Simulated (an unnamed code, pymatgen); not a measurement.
## Thermal motion in the pattern of BaBe3C

Space group Pm-3m (no. 221), a = 4.0470 Å.

```csv
site,atom,x,y,z
1a,Ba,0,0,0
1b,C,1/2,1/2,1/2
3c,Be,1/2,1/2,0
```

The structure is made up (other elements in a known structure type) and was relaxed with DFT (PBE) in that symmetry; it need not be stable.

These are simulated lines (pymatgen; kinematic powder X-ray diffraction, neutral independent atoms without anomalous dispersion, Lorentz-polarisation factor of an unpolarised beam without monochromator).

Radiation: Cu Kα1 X-rays, λ = 1.54056 Å; all lines, those present in all columns. Columns: (0) no thermal factor; (1) isotropic B of 0.69 Å² (Ba), 1.12 Å² (C) and 1 Å² (Be); (2) isotropic B of 1.38 Å² (Ba), 2.24 Å² (C) and 2 Å² (Be); (3) larger B, to be found. The cell is held.

```
2θ (°)      hkl  s² (Å⁻²)  I (0)  I (1)  I (2)  I (3)
 21.95      100    0.0153   81.4   83.4   85.5   89.8
 31.23      110    0.0305  100.0  100.0  100.0  100.0
 38.50      111    0.0458   39.2   38.4   37.6   36.1
 44.75      200    0.0611   24.6   23.5   22.4   20.3
 50.38      210    0.0763   37.8   35.8   33.9   30.3
 55.58      211    0.0916   37.2   34.1   31.4   26.4
 65.14      220    0.1221   15.8   13.8   12.0    9.1
 69.64  221+300    0.1374   18.5   16.2   14.1   10.7
 74.01      310    0.1526   15.9   13.4   11.3    8.1
 78.29      311    0.1679   15.6   12.8   10.6    7.2
 82.50      222    0.1832    5.6    4.4    3.5    2.2
 86.67      320    0.1984    8.5    6.9    5.6    3.6
 90.82      321    0.2137   19.8   15.4   11.9    7.2
 99.17      400    0.2443    3.1    2.2    1.6    0.9
103.40  410+322    0.2595   13.5   10.1    7.5    4.1
107.71  411+330    0.2747   12.7    9.1    6.4    3.3
112.13      331    0.2900    9.7    6.7    4.7    2.2
116.69      420    0.3053   12.2    8.1    5.4    2.4
121.44      421    0.3206   14.4    9.9    6.8    3.2
126.44      332    0.3358    9.8    6.4    4.2    1.8
137.64      422    0.3663   16.6   10.0    6.1    2.3
144.23  430+500    0.3816   13.8    8.8    5.6    2.2
```

**Question.** What mean B follows from the first and last columns?

ln(I/I₀) falls as −2B s², with s = sin θ/λ. The slope over the lines that keep I > 1.5 is -5.53 Å², so B ≈ 2.77 Å². The last column used isotropic B of 2.76 Å² (Ba), 4.48 Å² (C) and 4 Å² (Be); the stronger scatterers weigh most. In terms of ⟨u²⟩ = B/8π², that is 0.0350 Å².

Measured cost of this study's runs, whether or not they are used above (BaBe3C), all on 4 threads of Arm Neoverse V1, shared host:

| program | run | level | atoms | k-mesh | cutoff | runs | wall time |
| --- | --- | --- | --- | --- | --- | --- | --- |
| pymatgen | X-ray powder pattern | – | – | – | – | 4 | 1.4 s each |
| unnamed code | cell relaxation | PBE | 5 | 6×6×6 | 420 eV | 1 | 6 s |

[Logs are printed without paths, hosts, clocks, repeated set-up lines and the standing remarks that a program may print on its own settings, such as how far it seeks lower states.]

[A formula made up here can match a known compound.]
